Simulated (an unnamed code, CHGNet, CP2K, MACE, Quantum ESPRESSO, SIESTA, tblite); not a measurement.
**SIESTA on fluorite-type CdF2, an end member of the CaF2–CdF2 series (96 atoms): settings against a plane-wave reference**

Wanted: SIESTA inputs and outputs for fluorite-type CdF2, an end member of the CaF2–CdF2 series (96 atoms), checked against a plane-wave reference.

Method: the method is named at each step, in SIESTA 5.4.2.

### 1. Starting point

The cell holds 96 atoms: 32 Cd and 64 F. Its edges and angles: a = 10.780 Å, b = 10.780 Å, c = 10.780 Å, α = 90.0°, β = 90.0°, γ = 90.0°. It derives from CaF2 (fluorite-type), repeated 2×2×2. Fluorite-type CaF2, 2 x 2 x 2 conventional cells, 32 of 32 Ca sites given to Cd at random (x = 1.000), lattice by Vegard's rule (a = 5.39 Å); every coordinate displaced by a Gaussian of 0.09 Å. Then every atom was moved at random, 0.03 Å r.m.s. a Cartesian component.

The yardstick, on the same geometry:

| Item | Value |
| --- | --- |
| method | Kohn-Sham DFT, PBE, SSSP efficiency 1.3.0 pseudopotentials, plane waves (Quantum ESPRESSO 7.5); sssp-pbe-1.3.0-efficiency, cutoffs 60/480 Ry, Γ point |
| r.m.s. force component | 1.026 eV/Å |
| longest force | 5.753 eV/Å |
| pressure | 10.11 GPa |
| gap (highest filled to lowest empty level) | 2.02 eV |
| time | 3.9 min on 4 MPI ranks of Arm Neoverse V2, shared host |
| CPU time | 15 min |

### 2. PBE, DZP, shift 0.01 Ry, mesh 500 Ry

Method: Kohn-Sham DFT, PBE, PseudoDojo 0.4.1 norm-conserving pseudopotentials (converted to PSML), numerical atomic orbitals (DZP), diagonalisation.

The .psml files are PseudoDojo norm-conserving potentials that we converted to this format, checked against plane waves on the same files for H, C, O, Si, Ge and Ca alone.

The input, input.fdf:

```
SystemLabel cell
NumberOfAtoms 96
NumberOfSpecies 2
%block ChemicalSpeciesLabel
  1 48 Cd
  2 9 F
%endblock ChemicalSpeciesLabel
LatticeConstant 1.0 Ang
%block LatticeVectors
  10.78000 0.00000 0.00000
  0.00000 10.78000 0.00000
  0.00000 0.00000 10.78000
%endblock LatticeVectors
PAO.BasisSize DZP
PAO.EnergyShift 0.01 Ry
XC.Functional GGA
XC.Authors PBE
MeshCutoff 500 Ry
%block kgrid_Monkhorst_Pack
  1 0 0 0.0
  0 1 0 0.0
  0 0 1 0.0
%endblock kgrid_Monkhorst_Pack
SolutionMethod diagon
OccupationFunction FD
ElectronicTemperature 580 K
SCF.Mixer.Method Pulay
SCF.Mixer.Weight 0.15
SCF.Mixer.History 8
SCF.Mix Hamiltonian
MaxSCFIterations 300
SCF.DM.Tolerance 1e-04
SCF.H.Tolerance 1.0e-3 eV
WriteForces T
Write.HirshfeldPop T
Write.VoronoiPop T
Write.DM F
Write.H F
XML.Write F
AtomicCoordinatesFormat Fractional
%block AtomicCoordinatesAndAtomicSpecies
  0.99552 0.99350 0.99781 1
  0.11785 0.12420 0.12121 2
  0.36644 0.37536 0.36953 2
  0.99392 0.23942 0.23823 1
  0.13673 0.37751 0.37470 2
  0.36508 0.12648 0.15003 2
  0.24906 0.00347 0.24471 1
  0.39144 0.13363 0.35842 2
  0.12248 0.38136 0.13143 2
  0.25305 0.24345 0.99231 1
  0.36450 0.35481 0.12520 2
  0.11283 0.11356 0.37949 2
  0.00516 0.00963 0.50046 1
  0.13101 0.12731 0.62716 2
  0.35610 0.36406 0.88371 2
  0.00416 0.24544 0.76195 1
  0.11690 0.36896 0.87559 2
  0.37223 0.11285 0.62843 2
  0.25286 0.01405 0.75092 1
  0.38240 0.12063 0.87901 2
  0.13018 0.37440 0.61942 2
  0.24581 0.25217 0.50860 1
  0.36921 0.37721 0.63019 2
  0.12014 0.10970 0.88993 2
  0.00236 0.50383 0.99888 1
  0.13411 0.63123 0.12460 2
  0.36215 0.87613 0.38141 2
  0.01130 0.74302 0.26379 1
  0.12331 0.86985 0.35744 2
  0.36689 0.60775 0.12503 2
  0.24670 0.50776 0.24255 1
  0.36643 0.63016 0.37817 2
  0.12719 0.88765 0.11215 2
  0.25799 0.75715 0.00218 1
  0.36568 0.86654 0.11349 2
  0.11416 0.64578 0.37064 2
  0.00238 0.49537 0.48955 1
  0.13867 0.62158 0.61936 2
  0.37478 0.85678 0.87868 2
  0.99850 0.74329 0.76274 1
  0.13199 0.87800 0.86104 2
  0.38606 0.63790 0.61748 2
  0.24847 0.50275 0.73825 1
  0.37224 0.63855 0.87161 2
  0.13672 0.88425 0.61837 2
  0.24738 0.75631 0.49166 1
  0.37113 0.88114 0.63890 2
  0.11127 0.60991 0.87374 2
  0.49891 0.00482 0.99462 1
  0.62507 0.12774 0.12761 2
  0.87205 0.39895 0.36724 2
  0.49424 0.24294 0.25106 1
  0.62018 0.36223 0.37655 2
  0.87547 0.12422 0.12639 2
  0.74295 0.99997 0.23785 1
  0.85897 0.12686 0.37650 2
[... 36 atom lines left out ...]
  0.62645 0.88171 0.61008 2
  0.75517 0.75063 0.48572 1
  0.86608 0.87643 0.62173 2
  0.63447 0.61990 0.87230 2
%endblock AtomicCoordinatesAndAtomicSpecies
```

Launch:

```bash
OMP_NUM_THREADS=1 mpirun -np 4 siesta < input.fdf > output.txt
```

Output:

```text
Version         : 5.4.2
reinit: System Name:
reinit: System Label: cell
initatom: Reading input for the pseudopotentials and atomic orbitals ----------
Species number:   1 Atomic number:   48 Label: Cd
Species number:   2 Atomic number:    9 Label: F
Ground state valence configuration (from tables):   5s02  5p00  4d10  4f00
Ground state valence configuration (from tables):   2s02  2p05  3d00  4f00
---- Processing specs for species: Cd
GGA--PBE XC_GGA_X_PBE--XC_GGA_C_PBE pb
Semicore shell(s) with  8 electrons included in the valence for Cd
---- Processing specs for species: F
GGA--PBE XC_GGA_X_PBE--XC_GGA_C_PBE pb
Semicore shell(s): 4s 4p
Fallback to non-perturbative polarization scheme for Cd
Please see the manual if this is not desired in principle
Cd pseudopotential only contains V_ls up to l=2 -- lmxkb reset.
F pseudopotential only contains V_ls up to l=2 -- lmxkb reset.
Using PAO.SplitTailNorm
%block ChemicalSpeciesLabel
    1   48 Cd                      # Species index, atomic number, species label
    2    9 F                       # Species index, atomic number, species label
%endblock ChemicalSpeciesLabel
%block PAO.Basis                 # Define Basis set
Cd                    5                    # Species label, number of l-shells
 n=4   0   1                         # n, l, Nzeta
   2.393
   1.000
 n=5   0   2                         # n, l, Nzeta
   6.588      4.810
   1.000      1.000
 n=4   1   1                         # n, l, Nzeta
   2.689
   1.000
 n=5   1   1                         # n, l, Nzeta
   6.588
   1.000
 n=4   2   2                         # n, l, Nzeta
   3.960      2.575
   1.000      1.000
F                     2                    # Species label, number of l-shells
 n=2   0   2                         # n, l, Nzeta
   3.215      2.050
   1.000      1.000
 n=2   1   2 P   1                   # n, l, Nzeta, Polarization, NzetaPol
   3.929      2.489
   1.000      1.000
%endblock PAO.Basis
coor:   Atomic-coordinates input format  =     Fractional
siesta: System type = bulk
initatomlists: Number of atoms, orbitals, and projectors:     96  1440  1408
siesta: ******************** Simulation parameters ****************************
Total number of electrons:  1088.000000
Total ionic charge:  1088.000000
 Kpoints in:            1 . Kpoints trimmed:            1
siesta: k-grid: Number of k-points = 1
siesta: k-points from Monkhorst-Pack grid
siesta: k-cutoff (effective) =     5.390 Ang
siesta: k-point supercell and displacements
siesta: k-grid:     1     0     0      0.000
siesta: k-grid:     0     1     0      0.000
siesta: k-grid:     0     0     1      0.000
                     ====================================
                        Single-point calculation
                     ====================================
outcell: Unit cell vectors (Ang):
       10.780000    0.000000    0.000000
        0.000000   10.780000    0.000000
        0.000000    0.000000   10.780000
outcell: Cell vector modules (Ang)   :   10.780000   10.780000   10.780000
outcell: Cell angles (23,13,12) (deg):     90.0000     90.0000     90.0000
outcell: Cell volume (Ang**3)        :   1252.7266
Gamma-point calculation with multiply-connected orbital pairs
Gamma-point calculation with multiply-connected orbital pairs
Folding of H and S implicitly performed
Folding of H and S implicitly performed
new_DM -- step:     1
Initializing Density Matrix...
Attempting to read DM from file... Failed...
DM filled with atomic data:
InitMesh: MESH = 150 x 150 x 150 = 3375000
InitMesh: Mesh cutoff (required, used) =   500.000   535.115 Ry
stepf: Fermi-Dirac step function
        iscf     Eharris(eV)        E_KS(eV)     FreeEng(eV)     dDmax    Ef(eV) dHmax(eV)
   scf:    1  -195483.201257  -195505.875527  -195505.875527  1.630407 -4.386848 11.552959
   scf:    2  -195602.900183  -195558.000398  -195558.000398  0.173495 -4.528531  7.645396
   scf:    3  -195602.714538  -195591.262438  -195591.262438  0.288055 -4.380291  1.071415
   scf:    4  -195592.512608  -195592.015821  -195592.015821  0.037844 -4.502203  0.389282
   scf:    5  -195592.092902  -195592.089300  -195592.089300  0.024894 -4.567556  0.280643
   scf:    6  -195592.121155  -195592.110373  -195592.110373  0.005342 -4.543338  0.034452
   scf:    7  -195592.118290  -195592.114719  -195592.114719  0.005129 -4.547706  0.017506
   scf:    8  -195592.114547  -195592.114758  -195592.114758  0.001065 -4.543350  0.017579
   scf:    9  -195592.114959  -195592.114889  -195592.114889  0.000414 -4.547103  0.004262
   scf:   10  -195592.114899  -195592.114895  -195592.114895  0.000170 -4.547221  0.000658
   scf:   11  -195592.114895  -195592.114895  -195592.114895  0.000022 -4.547085  0.000273
SCF Convergence by DM+H criterion
max |DM_out - DM_in|         :     0.0000215090
max |H_out - H_in|      (eV) :     0.0002727581
SCF cycle converged after 11 iterations
Using DM_out to compute the final energy and forces
siesta: E_KS(eV) =          -195592.1149
siesta: E_KS - E_eggbox =   -195592.1149
siesta: Atomic forces (eV/Ang):
     1    0.267571    0.483566    0.017764
     2    0.440552    0.319932    0.160394
     3    0.556982    0.304358    0.783177
     4    0.521712    1.208596    0.912987
     5   -0.880728   -0.157540   -0.035167
     6    0.254485   -0.720604   -2.918439
[...]
94   -1.082988   -0.022830    2.329979
    95    0.717124    0.054077    0.803961
    96   -0.685603    0.226224   -0.119290
----------------------------------------
   Tot    0.007334    0.038494   -0.022640
----------------------------------------
   Max    4.146120
   Res    1.097286    sqrt( Sum f_i^2 / 3N )
----------------------------------------
   Max    4.146120    constrained
Stress tensor Voigt[x,y,z,yz,xz,xy] (kbar):      -39.25      -39.55      -34.78        7.99        3.86       -3.68
(Free)E + p*V (eV/cell)  -195562.5115
Target enthalpy (eV/cell)  -195592.1149
siesta: Program's energy decomposition (eV):
siesta: Ebs     =    -29465.487400
siesta: Eions   =    289351.410467
siesta: Ena     =     42211.358916
siesta: Ekin    =     82499.340631
siesta: Enl     =     -1030.799857
siesta: DEna    =       891.373918
siesta: DUscf   =        41.620269
siesta: Ex      =    -29174.564135
siesta: Ec      =     -1679.034170
siesta: Exc     =    -30853.598305
siesta: Eharris =   -195592.114895
siesta: Etot    =   -195592.114895
siesta: FreeEng =   -195592.114895
siesta: Final energy (eV):
siesta:  Band Struct. =  -29465.487400
siesta:       Kinetic =   82499.340631
siesta:       Hartree =   58508.982333
siesta:         Exch. =  -29174.564135
siesta:         Corr. =   -1679.034170
siesta:   Exch.-corr. =  -30853.598305
siesta:  Ion-electron = -199669.715273
siesta:       Ion-ion = -106077.124282
siesta:         Total = -195592.114895
siesta:         Fermi =      -4.547085
siesta: Stress tensor (static) (eV/Ang**3):
siesta:    -0.024499   -0.002295    0.002408
siesta:    -0.002295   -0.024684    0.004988
siesta:     0.002408    0.004988   -0.021711
siesta: Cell volume =       1252.726552 Ang**3
siesta: Pressure (static):
siesta:                Solid            Molecule  Units
siesta:           0.00025738          0.00001022  Ry/Bohr**3
siesta:           0.02363118          0.00093822  eV/Ang**3
siesta:          37.86132068          1.50318708  kBar
    Orbital volume contribution        =          28.580074 eV
    (Free)E + p_basis*V_orbitals       =     -195563.534821 eV
    (Free)Eharris+ p_basis*V_orbitals  =     -195563.534821 eV
Hirshfeld Atomic Populations:
Atom #   charge [q] valence [e]  Species
     1     0.502101   19.497899  Cd
     2    -0.265815    7.265815  F
     3    -0.292526    7.292526  F
     4     0.549555   19.450445  Cd
     5    -0.278314    7.278314  F
     6    -0.254936    7.254936  F
     7     0.529276   19.470724  Cd
     8    -0.274279    7.274279  F
     9    -0.281699    7.281699  F
    10     0.521646   19.478354  Cd
[...]
13     0.541125   19.458875  Cd
[...]
16     0.525633   19.474367  Cd
[...]
--------------------
 Total    -0.000059
Voronoi Atomic Populations:
Atom #   charge [q] valence [e]  Species
[...]
88     0.607487   19.392513  Cd
[...]
91     0.652230   19.347770  Cd
[...]
93    -0.313308    7.313308  F
    94     0.537059   19.462941  Cd
    95    -0.335101    7.335101  F
    96    -0.281371    7.281371  F
--------------------
 Total    -0.000058
```

Banners, paths, timers and routine set-up lines are dropped from the logs unmarked, and long logs keep their key lines alone; longer cuts are marked.

Compared with the plane-wave run:

```
r.m.s. force component                           : 1.097 eV/Å
r.m.s. difference of force components            : 79.04 meV/Å
longest difference of force vectors              : 337.5 meV/Å
force difference over r.m.s. force               : 7.704 %
slope of forces against the reference's          : 1.069
correlation of force components                  : 0.9995
gap (highest filled to lowest empty level) : 2.104 eV
gap difference                                   : 0.0839 eV
pressure                                         : 3.786 GPa
pressure difference                              : -6.325 GPa
```

This run lies far from the reference in pressure at the same functional. Basis and potentials both differ; the latter hold 1088 valence electrons against the reference's 832.

Length of the force difference by element (eV/Å):

```
element  atoms  mean  most
     Cd     32  0.17  0.34
      F     64  0.10  0.22
```

Levels nearest the highest filled one (eV from it): -0.72, -0.69, -0.67, -0.66, -0.64, -0.60, -0.54, -0.46, -0.39, -0.36, -0.31, 0.00, 2.10, 4.01, 4.11, 4.27, 4.30, 4.43, 4.62, 5.30, 5.47, 5.57, 5.62, 5.73.

Local excerpt of 10 atoms (numbers count through the whole input) about F93, picked at random; x, y, z are measured from there.

```
atom      x      y      z  distance (Å)  bonds  Hirshfeld charge (e)     Fx     Fy  Fz (eV/Å)
 F93   0.00   0.00   0.00          0.00      4                 -0.27  -0.25  -0.80       1.47
Cd61  -1.37   1.27  -1.16          2.20      8                  0.53  -0.23  -0.60      -1.40
Cd67   1.25   1.24   1.50          2.32      7                  0.55   1.27  -0.38      -0.56
Cd94   1.39  -1.41  -1.34          2.39      8                  0.46  -1.08  -0.02       2.33
 F62  -0.13   2.40   0.26          2.41      3                 -0.25   0.70   1.02      -0.65
 F77   0.17  -0.04  -2.43          2.44      4                 -0.28  -1.71   0.83      -1.42
Cd88  -1.44  -1.25   1.55          2.46      8                  0.53   1.38  -1.25      -1.69
 F95   2.58  -0.06   0.13          2.59      4                 -0.29   0.72   0.05       0.80
 F86   0.07  -2.66   0.04          2.66      4                 -0.30  -0.38  -0.86       1.12
 F47  -2.75  -0.01   0.31          2.77      4                 -0.27   0.25   0.06      -0.60
```

Forces lie 7.7 % from the reference's.

### 3. PBE, SZP, shift 0.01 Ry, mesh 500 Ry

Method: Kohn-Sham DFT, PBE, PseudoDojo 0.4.1 norm-conserving pseudopotentials (converted to PSML), numerical atomic orbitals (SZP), diagonalisation.

input.fdf: that of step 2 with these lines changed.

```diff
@@ -13,3 +13,3 @@
 %endblock LatticeVectors
-PAO.BasisSize DZP
+PAO.BasisSize SZP
 PAO.EnergyShift 0.01 Ry
```

Launch:

```bash
OMP_NUM_THREADS=1 mpirun -np 2 siesta < input.fdf > output.txt
```

Output:

```text
Version         : 5.4.2
reinit: System Name:
reinit: System Label: cell
initatom: Reading input for the pseudopotentials and atomic orbitals ----------
Species number:   1 Atomic number:   48 Label: Cd
Species number:   2 Atomic number:    9 Label: F
Ground state valence configuration (from tables):   5s02  5p00  4d10  4f00
Ground state valence configuration (from tables):   2s02  2p05  3d00  4f00
---- Processing specs for species: Cd
GGA--PBE XC_GGA_X_PBE--XC_GGA_C_PBE pb
Semicore shell(s) with  8 electrons included in the valence for Cd
---- Processing specs for species: F
GGA--PBE XC_GGA_X_PBE--XC_GGA_C_PBE pb
Semicore shell(s): 4s 4p
Fallback to non-perturbative polarization scheme for Cd
Please see the manual if this is not desired in principle
[... lines left out ...]
Total number of electrons:  1088.000000
[... lines left out ...]
stepf: Fermi-Dirac step function
        iscf     Eharris(eV)        E_KS(eV)     FreeEng(eV)     dDmax    Ef(eV) dHmax(eV)
[... lines left out ...]
SCF Convergence by DM+H criterion
[... lines left out ...]
SCF cycle converged after 13 iterations
[... lines left out ...]
   Max    4.262729
[... lines left out ...]
   Max    4.262729    constrained
Stress tensor Voigt[x,y,z,yz,xz,xy] (kbar):      -14.31      -14.64       -9.49        7.96        4.05       -3.79
[... lines left out ...]
siesta: DEna    =       600.369651
siesta: DUscf   =        44.108808
siesta: Ex      =    -29255.430929
siesta: Ec      =     -1679.397858
siesta: Exc     =    -30934.828787
siesta: Eharris =   -195563.860599
siesta: Etot    =   -195563.860599
siesta: FreeEng =   -195563.860599
siesta: Final energy (eV):
siesta:  Band Struct. =  -29112.838894
siesta:       Kinetic =   82982.209035
siesta:       Hartree =   58851.280989
siesta:         Exch. =  -29255.430929
siesta:         Corr. =   -1679.397858
siesta:   Exch.-corr. =  -30934.828787
siesta:  Ion-electron = -200385.397555
siesta:       Ion-ion = -106077.124282
siesta:         Total = -195563.860599
siesta:         Fermi =      -4.116360
siesta: Stress tensor (static) (eV/Ang**3):
siesta:    -0.008929   -0.002366    0.002528
siesta:    -0.002366   -0.009137    0.004968
siesta:     0.002528    0.004968   -0.005924
siesta: Cell volume =       1252.726552 Ang**3
siesta: Pressure (static):
siesta:                Solid            Molecule  Units
siesta:           0.00008710         -0.00017225  Ry/Bohr**3
siesta:           0.00799682         -0.01581524  eV/Ang**3
siesta:          12.81231205        -25.33880321  kBar
    Orbital volume contribution        =          24.204949 eV
    (Free)E + p_basis*V_orbitals       =     -195539.655650 eV
    (Free)Eharris+ p_basis*V_orbitals  =     -195539.655650 eV
Hirshfeld Atomic Populations:
Atom #   charge [q] valence [e]  Species
     1     0.512103   19.487897  Cd
     2    -0.267236    7.267236  F
     3    -0.290253    7.290253  F
     4     0.545810   19.454190  Cd
     5    -0.277184    7.277184  F
[...]
7     0.532201   19.467799  Cd
[...]
--------------------
 Total    -0.000065
Voronoi Atomic Populations:
Atom #   charge [q] valence [e]  Species
[...]
91     0.600137   19.399863  Cd
[...]
94     0.510595   19.489405  Cd
    95    -0.312682    7.312682  F
    96    -0.262350    7.262350  F
--------------------
 Total    -0.000064
```

Compared with the plane-wave run:

| Quantity | Value |
| --- | --- |
| r.m.s. force component | 1.164 eV/Å |
| r.m.s. difference of force components | 152.4 meV/Å |
| longest difference of force vectors | 580.4 meV/Å |
| force difference over r.m.s. force | 14.85 % |
| slope of forces against the reference's | 1.133 |
| correlation of force components | 0.9983 |
| gap (highest filled to lowest empty level) | 1.883 eV |
| gap difference | -0.1373 eV |
| pressure | 1.281 GPa |
| pressure difference | -8.831 GPa |

This is a coarse setting, run to see what it loses.

Against the first run (7.7 %), the force difference from the reference is 15 %, with 992 basis functions against 1440: the smaller basis costs accuracy.

(Continued in part 2 of 2.)

[Also dropped from logs without a mark: logging warnings of Python, and SIESTA's first energy breakdown and zero terms.]

[Logs are printed without paths, hosts, clocks, repeated set-up lines and the standing remarks that a program may print on its own settings, such as how far it seeks lower states.]

[Hosts, paths, dates, database ids (printed as entryN), source tags and the programs' standing remarks are cut or masked in the printed files.]
